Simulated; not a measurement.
Records of electronic-structure calculations.

```
! title: LaN (model cell, started as zinc blende): phonons and vibrational spectra
! method: DFT LDA, scalar-relativistic, plane waves, PAW
! program: unnamed code
! settings of one run: cutoff 420 eV, 8×8×8 k-mesh, 4×4×4 q-mesh, fixed occupations
! cost: 3 runs, 5 min in all on 4 threads of Arm Neoverse V2, shared host (the runs of this entry)
! notes: The structure was built from a prototype and need not be the compound’s stable phase. The program’s warnings: phonon interpolation lacks quadrupole term. The program warns that the interpolation holds no quadrupole term, so branches close to Γ can be off in this crystal. Spin-orbit coupling is left out, which can matter for the heavy elements here. The starting cell was built on a prototype and not taken from a measurement, so the phase need not exist. With the macroscopic field of the longitudinal modes the top of the zone-centre spectrum lies at 525 cm⁻¹, against 357 cm⁻¹ without it. [rest of the remark cut]
! space group after relaxation (within 0.01 Å): F-43m
! volume per atom: 20.9 Å³
! gap on the k-mesh: 1.02 eV
! highest optical mode at the zone centre (no LO-TO term): 357 cm⁻¹
! top of the zone-centre spectrum with the field: 525 cm⁻¹
! lowest optical zone-centre mode: 357 cm⁻¹
! mean high-frequency dielectric constant: 8.63
! mean static dielectric constant: 18.6
! largest Born charge (third of the trace): 3.71 e
! lowest mode on the q mesh (acoustic modes at Γ apart): 39.5 cm⁻¹
! highest frequency on the path or at a solved wavevector: 531 cm⁻¹
! zero-point energy per atom: 47.2 meV
! heat capacity at 300 K: 21.4 J/(mol atoms K)
! vibrational entropy at 300 K: 28.1 J/(mol atoms K)
! Debye temperature (second moment): 554 K
! imaginary modes on the 4×4×4 q mesh: none
CELL_PARAMETERS angstrom
0.00000 2.75266 2.75266
2.75266 0.00000 2.75266
2.75266 2.75266 0.00000
ATOMIC_POSITIONS crystal
La 0.00000 0.00000 0.00000
N 0.25000 0.25000 0.25000
```

[Logs are printed without paths, hosts, clocks, repeated set-up lines and the standing remarks that a program may print on its own settings, such as how far it seeks lower states.]

[Hosts, paths, dates, database ids (printed as entryN), source tags and the programs' standing remarks are cut or masked in the printed files.]
